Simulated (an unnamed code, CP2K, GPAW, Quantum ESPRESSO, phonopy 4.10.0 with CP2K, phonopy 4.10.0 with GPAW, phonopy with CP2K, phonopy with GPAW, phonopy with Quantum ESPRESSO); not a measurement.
# Ag2IBr (P4/mmm): modes at Γ in several programs, part 2 of 2

Wanted: relaxed cell and Γ modes of Ag2IBr (P4/mmm), from more than one program.

Quantum ESPRESSO 7.5; DFT LDA, scalar-relativistic, plane waves, JTH PAW pseudopotentials (first level; the others are named where they enter).

So far, highest optical zone-centre mode (no LO-TO term) (cm⁻¹): step 5 (from forces to phonons, Quantum ESPRESSO LDA (own cell)) 139.

The structure was built from a prototype and need not be the compound's stable phase.

## (8) Force constants by phonopy, GPAW LDA (own cell)

Level of this step: DFT LDA, scalar-relativistic, plane waves, GPAW PAW setups (phonopy 4.10.0 with GPAW).

Contents of phonons.py:

```python
import numpy as np
import phonopy

ph = phonopy.load('phonopy_disp.yaml', produce_fc=False, is_nac=False)
f = np.load('forces.npy')
ph.forces = f - f.mean(axis=1, keepdims=True)
ph.produce_force_constants()
ph.symmetrize_force_constants()
ph.run_qpoints([[0, 0, 0]])
print('THz', np.round(ph.qpoints.frequencies[0], 3))
ph.set_irreps([0, 0, 0], degeneracy_tolerance=0.05)
ph.show_irreps()
```

Command:

```console
$ python phonons.py
```

The log of the run:

```text
THz [-0.     0.     0.     0.821  0.821  1.369  2.183  2.183  2.75   3.392
  3.392  4.132]

-------------------------------
  Irreducible representations
-------------------------------
q-point: [0. 0. 0.]
Point group: 4/mmm
Point group at q-point: 4/mmm

Original rotation matrices:

     1         2         3         4         5         6
 --------  --------  --------  --------  --------  --------
  1  0  0  -1  0  0   0 -1  0   0  1  0  -1  0  0   1  0  0
  0  1  0   0 -1  0   1  0  0  -1  0  0   0 -1  0   0  1  0
  0  0  1   0  0 -1   0  0  1   0  0 -1   0  0  1   0  0 -1

     7         8         9        10        11        12
 --------  --------  --------  --------  --------  --------
  0  1  0   0 -1  0   1  0  0  -1  0  0   0 -1  0   0  1  0
 -1  0  0   1  0  0   0 -1  0   0  1  0  -1  0  0   1  0  0
  0  0  1   0  0 -1   0  0 -1   0  0  1   0  0 -1   0  0  1

    13        14        15        16
 --------  --------  --------  --------
 -1  0  0   1  0  0   0  1  0   0 -1  0
  0  1  0   0 -1  0   1  0  0  -1  0  0
  0  0 -1   0  0  1   0  0 -1   0  0  1

Transformation matrix:

 1.000  0.000  0.000
 0.000  1.000  0.000
 0.000  0.000  1.000

Rotation matrices after transformation matrix:

     E         i        C4        S4        C2        sgh
 --------  --------  --------  --------  --------  --------
  1  0  0  -1  0  0   0 -1  0   0  1  0  -1  0  0   1  0  0
  0  1  0   0 -1  0   1  0  0  -1  0  0   0 -1  0   0  1  0
  0  0  1   0  0 -1   0  0  1   0  0 -1   0  0  1   0  0 -1

    C4        S4        C2'       sgv      C2''       sgd
 --------  --------  --------  --------  --------  --------
  0  1  0   0 -1  0   1  0  0  -1  0  0   0 -1  0   0  1  0
 -1  0  0   1  0  0   0 -1  0   0  1  0  -1  0  0   1  0  0
  0  0  1   0  0 -1   0  0 -1   0  0  1   0  0 -1   0  0  1

    C2'       sgv      C2''       sgd
 --------  --------  --------  --------
 -1  0  0   1  0  0   0  1  0   0 -1  0
  0  1  0   0 -1  0   1  0  0  -1  0  0
  0  0 -1   0  0  1   0  0 -1   0  0  1

Character table:

  1 (  -0.000): Not found. Try adjusting tolerance value in IRREPS.
    ( 3,   0.0) ( 3, 180.0) ( 1,   0.0) ( 1, 180.0) ( 1, 180.0) ( 1,   0.0)
    ( 1,   0.0) ( 1, 180.0) ( 1, 180.0) ( 1,   0.0) ( 1, 180.0) ( 1,   0.0)
    ( 1, 180.0) ( 1,   0.0) ( 1, 180.0) ( 1,   0.0)

  4 (   0.821): Eu
    ( 2,   0.0) ( 2, 180.0) ( 0,   0.0) ( 0,   0.0) ( 2, 180.0) ( 2,   0.0)
    ( 0,   0.0) ( 0,   0.0) ( 0,   0.0) ( 0,   0.0) ( 0,   0.0) ( 0,   0.0)
    ( 0,   0.0) ( 0,   0.0) ( 0,   0.0) ( 0,   0.0)

  6 (   1.369): A2u
    ( 1,   0.0) ( 1, 180.0) ( 1,   0.0) ( 1, 180.0) ( 1,   0.0) ( 1, 180.0)
    ( 1,   0.0) ( 1, 180.0) ( 1, 180.0) ( 1,   0.0) ( 1, 180.0) ( 1,   0.0)
    ( 1, 180.0) ( 1,   0.0) ( 1, 180.0) ( 1,   0.0)

  7 (   2.183): Eu
    ( 2,   0.0) ( 2, 180.0) ( 0,   0.0) ( 0,   0.0) ( 2, 180.0) ( 2,   0.0)
    ( 0,   0.0) ( 0,   0.0) ( 0,   0.0) ( 0,   0.0) ( 0,   0.0) ( 0,   0.0)
    ( 0,   0.0) ( 0,   0.0) ( 0,   0.0) ( 0,   0.0)

  9 (   2.750): A2u
    ( 1,   0.0) ( 1, 180.0) ( 1,   0.0) ( 1, 180.0) ( 1,   0.0) ( 1, 180.0)
    ( 1,   0.0) ( 1, 180.0) ( 1, 180.0) ( 1,   0.0) ( 1, 180.0) ( 1,   0.0)
    ( 1, 180.0) ( 1,   0.0) ( 1, 180.0) ( 1,   0.0)

 10 (   3.392): Eu
    ( 2,   0.0) ( 2, 180.0) ( 0,   0.0) ( 0,   0.0) ( 2, 180.0) ( 2,   0.0)
    ( 0,   0.0) ( 0,   0.0) ( 0,   0.0) ( 0,   0.0) ( 0,   0.0) ( 0,   0.0)
    ( 0,   0.0) ( 0,   0.0) ( 0,   0.0) ( 0,   0.0)

 12 (   4.132): A2u
    ( 1,   0.0) ( 1, 180.0) ( 1,   0.0) ( 1, 180.0) ( 1,   0.0) ( 1, 180.0)
    ( 1,   0.0) ( 1, 180.0) ( 1, 180.0) ( 1,   0.0) ( 1, 180.0) ( 1,   0.0)
    ( 1, 180.0) ( 1,   0.0) ( 1, 180.0) ( 1,   0.0)
```

Worked out from the results:

| Property | Result |
| --- | --- |
| highest optical zone-centre mode (no LO-TO term) | 137.8 cm⁻¹ |
| lowest optical zone-centre mode | 27.37 cm⁻¹ |

No LO-TO term; unit eigenvectors of the mass-weighted matrix. The modes at Γ (shares of kinetic energy by element, %):

```
mode  frequency (cm⁻¹)  Ag %  Br %  I %
   1               0.0    51    19   30
   2               0.0    51    19   30
   3               0.0    51    19   30
   4              27.4    74     6   20
   5              27.4    74     6   20
   6              45.7    79     3   18
   7              72.8    32    67    1
   8              72.8    32    67    1
   9              91.7    40    55    5
  10             113.1    42     9   49
  11             113.1    42     9   49
  12             137.8    30    24   47
```

The highest optical mode goes from 139.2 cm⁻¹ in the first level to 137.8 cm⁻¹, in a cell 0.3 % larger.

## (9) Side by side: Quantum ESPRESSO LDA JTH PAW 40 (own cell) and GPAW LDA 500 (own cell)

Modes are matched by rank at each shared wavevector, so modes of unlike symmetry can be paired where their order differs.

Worked out from the results:

```
root-mean-square difference : 1.07 cm⁻¹
largest difference          : 1.75 cm⁻¹
```

Mode numbers are those of the first run; the acoustic modes at Γ are left out. Frequencies side by side, by row:

| q (reciprocal lattice) | mode | Quantum ESPRESSO LDA JTH PAW 40 (own cell) (cm⁻¹) | GPAW LDA 500 (own cell) (cm⁻¹) |
| --- | --- | --- | --- |
| 0 0 0 | 4 | 26.62 | 27.37 |
| 0 0 0 | 5 | 26.62 | 27.37 |
| 0 0 0 | 6 | 44.81 | 45.68 |
| 0 0 0 | 7 | 72.47 | 72.8 |
| 0 0 0 | 8 | 72.47 | 72.8 |
| 0 0 0 | 9 | 92.12 | 91.74 |
| 0 0 0 | 10 | 114.9 | 113.1 |
| 0 0 0 | 11 | 114.9 | 113.1 |
| 0 0 0 | 12 | 139.2 | 137.8 |

The largest difference on the solved modes is 1.75 cm⁻¹, 1.3 % of the first level's highest frequency.

## (10) Forces on displaced atoms, CP2K LDA DZVP-MOLOPT-SR-GTH

Gaussian orbitals (DZVP-MOLOPT-SR-GTH) carry the states and a plane-wave grid the density; both limit the forces.

This step: DFT LDA, Gaussian and plane waves, DZVP-MOLOPT-SR-GTH basis, GTH pseudopotentials (CP2K 2026.2).

Contents of forces.py:

```python
import os
import numpy as np
from ase.io import read, write
from ase.units import Rydberg
from ase.calculators.cp2k import CP2K
from glob import glob

INP = '''&FORCE_EVAL
 &DFT
  &XC
   &XC_FUNCTIONAL PADE
   &END
  &END
  &MGRID
   REL_CUTOFF 60
  &END
  &QS
   EPS_DEFAULT 1E-12
  &END
  &KPOINTS
   SCHEME MONKHORST-PACK 8 8 6
   GAMMA_CENTERED T
  &END
  &SCF
   EPS_SCF 2E-8
   SCF_GUESS ATOMIC
   ADDED_MOS 8
   &DIAGONALIZATION
   &END
   &MIXING
    METHOD BROYDEN_MIXING
    ALPHA 0.2
    NBUFFER 10
   &END
   &SMEAR
    METHOD FERMI_DIRAC
    ELECTRONIC_TEMPERATURE 1160
   &END
  &END
 &END
&END'''

def calculator(label):
    return CP2K(command='mpirun -n 4 cp2k.psmp -s', label=label, xc=None, basis_set='DZVP-MOLOPT-SR-GTH', basis_set_file='BASIS_MOLOPT',
                potential_file='GTH_POTENTIALS', pseudo_potential='GTH-PADE', cutoff=800 * Rydberg, max_scf=200,
                stress_tensor=False, print_level='MEDIUM', inp=INP)

forces = []
for name in sorted(glob('POSCAR-*')):
    atoms = read(name, format='vasp')
    atoms.calc = calculator(name.replace('POSCAR', 'disp'))
    forces.append(atoms.get_forces())
    print(name, 'energy', round(atoms.get_potential_energy(), 6), 'eV  largest force', round(float(abs(forces[-1]).max()), 5), 'eV/A', flush=True)
    atoms.calc.close()
np.save('forces.npy', np.array(forces))
```

Contents of POSCAR:

```
Ag Br I 
 1.0000000000000000
     4.0853123000000000    0.0000000000000000    0.0000000000000000
     0.0000000000000000    4.0853123000000000    0.0000000000000000
     0.0000000000000000    0.0000000000000000    5.7224079000000003
 Ag  Br  I  
   2   1   1
Direct
  0.0000000000000000  0.0000000000000000  0.0000000000000000
  0.5000000000000000  0.5000000000000000  0.5000000000000000
  0.5000000000000000  0.5000000000000000  0.0000000000000000
  0.0000000000000000  0.0000000000000000  0.5000000000000000
```

Contents of displace.py:

```python
import phonopy
from phonopy.interface.calculator import read_crystal_structure, write_supercells_with_displacements

cell, info = read_crystal_structure('POSCAR', interface_mode='vasp')
ph = phonopy.Phonopy(cell, supercell_matrix=[1, 1, 1], primitive_matrix='P')
ph.generate_displacements(distance=0.02)
write_supercells_with_displacements('vasp', ph.supercell, ph.supercells_with_displacements)
ph.save('phonopy_disp.yaml')
print(len(ph.supercells_with_displacements), 'displaced supercells of', len(ph.supercell), 'atoms')
```

Command:

```console
$ python displace.py
$ python forces.py
```

The log of the run:

```text
POSCAR-001 energy -2693.658933 eV  largest force 0.06136 eV/A
POSCAR-002 energy -2693.659115 eV  largest force 0.03462 eV/A
POSCAR-003 energy -2693.658983 eV  largest force 0.04836 eV/A
POSCAR-004 energy -2693.65857 eV  largest force 0.08338 eV/A
```

Worked out from the results:

- net force left over, by displaced cell: 1.00e-5, 1.00e-5, 0, 0 eV/Å

The largest force components lie between 0.035 and 0.083 eV/Å.

## (11) Force constants by phonopy, CP2K LDA DZVP-MOLOPT-SR-GTH

phonons.py is that of step 8.

Command:

```console
$ python phonons.py
```

The log of the run:

```text
THz [0.    0.    0.    0.8   0.8   1.366 2.417 2.417 2.985 3.688 3.688 4.435]

-------------------------------
  Irreducible representations
-------------------------------
q-point: [0. 0. 0.]
Point group: 4/mmm
Point group at q-point: 4/mmm

Original rotation matrices:

     1         2         3         4         5         6
 --------  --------  --------  --------  --------  --------
  1  0  0  -1  0  0   0 -1  0   0  1  0  -1  0  0   1  0  0
  0  1  0   0 -1  0   1  0  0  -1  0  0   0 -1  0   0  1  0
  0  0  1   0  0 -1   0  0  1   0  0 -1   0  0  1   0  0 -1

     7         8         9        10        11        12
 --------  --------  --------  --------  --------  --------
[...]
13        14        15        16
 --------  --------  --------  --------
 -1  0  0   1  0  0   0  1  0   0 -1  0
  0  1  0   0 -1  0   1  0  0  -1  0  0
  0  0 -1   0  0  1   0  0 -1   0  0  1

Transformation matrix:

 1.000  0.000  0.000
 0.000  1.000  0.000
 0.000  0.000  1.000

Rotation matrices after transformation matrix:

     E         i        C4        S4        C2        sgh
[...]
0  0  1   0  0 -1   0  0 -1   0  0  1   0  0 -1   0  0  1

    C2'       sgv      C2''       sgd
 --------  --------  --------  --------
 -1  0  0   1  0  0   0  1  0   0 -1  0
  0  1  0   0 -1  0   1  0  0  -1  0  0
  0  0 -1   0  0  1   0  0 -1   0  0  1

Character table:

  1 (  -0.000): Not found. Try adjusting tolerance value in IRREPS.
    ( 3,   0.0) ( 3, 180.0) ( 1,   0.0) ( 1, 180.0) ( 1, 180.0) ( 1,   0.0)
    ( 1,   0.0) ( 1, 180.0) ( 1, 180.0) ( 1,   0.0) ( 1, 180.0) ( 1,   0.0)
    ( 1, 180.0) ( 1,   0.0) ( 1, 180.0) ( 1,   0.0)

  4 (   0.800): Eu
    ( 2,   0.0) ( 2, 180.0) ( 0,   0.0) ( 0,   0.0) ( 2, 180.0) ( 2,   0.0)
[...]
( 0,   0.0) ( 0,   0.0) ( 0,   0.0) ( 0,   0.0)

  6 (   1.366): A2u
[...]
( 1, 180.0) ( 1,   0.0) ( 1, 180.0) ( 1,   0.0)

  7 (   2.417): Eu
[...]
( 0,   0.0) ( 0,   0.0) ( 0,   0.0) ( 0,   0.0)

  9 (   2.985): A2u
[...]
( 1, 180.0) ( 1,   0.0) ( 1, 180.0) ( 1,   0.0)

 10 (   3.688): Eu
[...]
( 0,   0.0) ( 0,   0.0) ( 0,   0.0) ( 0,   0.0)

 12 (   4.435): A2u
    ( 1,   0.0) ( 1, 180.0) ( 1,   0.0) ( 1, 180.0) ( 1,   0.0) ( 1, 180.0)
    ( 1,   0.0) ( 1, 180.0) ( 1, 180.0) ( 1,   0.0) ( 1, 180.0) ( 1,   0.0)
    ( 1, 180.0) ( 1,   0.0) ( 1, 180.0) ( 1,   0.0)
```

Numbers from this step:

```
highest optical zone-centre mode (no LO-TO term) : 147.9 cm⁻¹
lowest optical zone-centre mode                  : 26.69 cm⁻¹
```

No LO-TO term; unit eigenvectors of the mass-weighted matrix. Modes at Γ, with each element's share of the kinetic energy:

| mode | frequency (cm⁻¹) | Ag % | Br % | I % |
| --- | --- | --- | --- | --- |
| 1 | 0.0 | 51 | 19 | 30 |
| 2 | 0.0 | 51 | 19 | 30 |
| 3 | 0.0 | 51 | 19 | 30 |
| 4 | 26.7 | 71 | 8 | 21 |
| 5 | 26.7 | 71 | 8 | 21 |
| 6 | 45.6 | 77 | 4 | 20 |
| 7 | 80.6 | 33 | 66 | 1 |
| 8 | 80.6 | 33 | 66 | 1 |
| 9 | 99.6 | 38 | 58 | 4 |
| 10 | 123.0 | 44 | 7 | 48 |
| 11 | 123.0 | 44 | 7 | 48 |
| 12 | 147.9 | 34 | 20 | 47 |

The highest optical mode goes from 139 cm⁻¹ in the first level to 148 cm⁻¹ in the same cell.

## (12) The two compared: Quantum ESPRESSO LDA JTH PAW 40 (own cell) and CP2K LDA DZVP-MOLOPT-SR-GTH 800

Modes are paired by rank here, not by symmetry.

Numbers from this step:

```yaml
root_mean_square_difference: 6.65 cm⁻¹
largest_difference: 8.73 cm⁻¹
```

Mode numbers are those of the first run; the acoustic modes at Γ are left out. Frequencies side by side, by row:

```csv
q (reciprocal lattice),mode,Quantum ESPRESSO LDA JTH PAW 40 (own cell) (cm⁻¹),CP2K LDA DZVP-MOLOPT-SR-GTH 800 (cm⁻¹)
0 0 0,4,26.62,26.69
0 0 0,5,26.62,26.69
0 0 0,6,44.81,45.57
0 0 0,7,72.47,80.64
0 0 0,8,72.47,80.64
0 0 0,9,92.12,99.58
0 0 0,10,114.9,123
0 0 0,11,114.9,123
0 0 0,12,139.2,147.9
```

The largest difference on the solved modes is 8.7 cm⁻¹, 6.3 % of the first level's highest frequency, between 139 and 148 cm⁻¹ as paired by rank.

## (13) Forces on displaced atoms, GPAW LDA dzp

Atomic orbitals (dzp) on a grid make a smaller and less complete basis than plane waves.

This step: DFT LDA, scalar-relativistic, numerical atomic orbitals (dzp), GPAW PAW setups (GPAW 26.7.0).

Contents of forces.py:

```python
import os
import numpy as np
from ase.io import read, write
from gpaw import GPAW, FermiDirac
from glob import glob
from ase.parallel import parprint, world

def calculator(label):
    return GPAW(mode='lcao', basis='dzp', h=0.14, xc='LDA', kpts={'size': (8, 8, 6), 'gamma': True},
                occupations=FermiDirac(0.1), convergence={'density': 1e-7}, maxiter=200, txt=label + '.txt')

forces = []
for name in sorted(glob('POSCAR-*')):
    atoms = read(name, format='vasp')
    atoms.calc = calculator(name.replace('POSCAR', 'disp'))
    forces.append(atoms.get_forces())
    parprint(name, 'energy', round(atoms.get_potential_energy(), 6), 'eV  largest force', round(float(abs(forces[-1]).max()), 5), 'eV/A', flush=True)
if world.rank == 0:
    np.save('forces.npy', np.array(forces))
```

POSCAR is that of step 10.

displace.py is that of step 10.

Command:

```console
$ python displace.py
$ mpirun -n 4 gpaw python forces.py
```

The log of the run:

```text
POSCAR-001 energy -11.527272 eV  largest force 0.05596 eV/A
POSCAR-002 energy -11.527481 eV  largest force 0.03323 eV/A
POSCAR-003 energy -11.526787 eV  largest force 0.04819 eV/A
```

The run was cut off at its time limit.

The time allotted to this level ran out, so this level gives no phonons.

## (14) All levels side by side

Results are set side by side.

Optical modes at the zone centre, no LO-TO term. Levels:

| level | volume (Å³/atom) | highest (cm⁻¹) | median (cm⁻¹) | lowest optical (cm⁻¹) | imaginary modes |
| --- | --- | --- | --- | --- | --- |
| Quantum ESPRESSO LDA JTH PAW 40 (own cell) | 23.88 | 139.2 | 72.5 | 26.6 | 0 |
| GPAW LDA 500 (own cell) | 23.95 | 137.8 | 72.8 | 27.4 | 0 |
| CP2K LDA DZVP-MOLOPT-SR-GTH 800 | 23.88 | 147.9 | 80.6 | 26.7 | 0 |

The highest mode spans 137.8 to 147.9 cm⁻¹ over the rows.

## (15) What came out

* space group after relaxation: P4/mmm
* highest and lowest optical mode, Quantum ESPRESSO LDA JTH PAW 40 (own cell): 139 and 27 cm⁻¹
* highest and lowest optical mode, GPAW LDA 500 (own cell): 138 and 27 cm⁻¹
* highest and lowest optical mode, CP2K LDA DZVP-MOLOPT-SR-GTH 800: 148 and 27 cm⁻¹
* highest optical zone-centre mode (no LO-TO term) (first level): 139.2 cm⁻¹

In words: With Quantum ESPRESSO LDA the optical modes of Ag2IBr at the zone centre run from 27 to 139 cm⁻¹, so it is stable at Γ. Without the LO-TO term the highest polar mode is the transverse one. In the first level's cell, CP2K LDA DZVP-MOLOPT-SR-GTH 800 misses Quantum ESPRESSO LDA JTH PAW 40 by 4.8 % of its highest frequency (root mean square). Each in its own relaxed cell, GPAW LDA 500 misses Quantum ESPRESSO LDA JTH PAW 40 by 0.77 % of its highest frequency (root mean square). GPAW LDA 500 (own cell) and CP2K LDA DZVP-MOLOPT-SR-GTH 800 stand 5.3 % apart by the same measure. Where modes are paired by rank, a crossing of modes can hide larger changes than these shares show. No phonons were obtained from GPAW LDA dzp. No row of the table has an imaginary mode at the zone centre; other wavevectors were not solved. No LO-TO term was added to the displaced-cell results, so polar modes near Γ lack their splitting. These are harmonic frequencies at zero temperature: anharmonic shifts and linewidths and thermal expansion are left out. Spin-orbit coupling is left out, which can matter for the heavy elements here. The unnamed code's run uses PAW files made for PBE under another functional. The structure is a hypothetical one, built on a prototype. The electrons are smeared by 0.0999611 and 0.1 eV in the forces, which acts like an electron temperature; in a metal or semimetal, modes can move by several per cent with it and with the k mesh.

[Host names and launcher messages were left out of these logs when they were recorded.]

[Logs are printed without paths, hosts, clocks, repeated set-up lines and the standing remarks that a program may print on its own settings, such as how far it seeks lower states.]

[Hosts, paths, dates, database ids (printed as entryN), source tags and the programs' standing remarks are cut or masked in the printed files.]
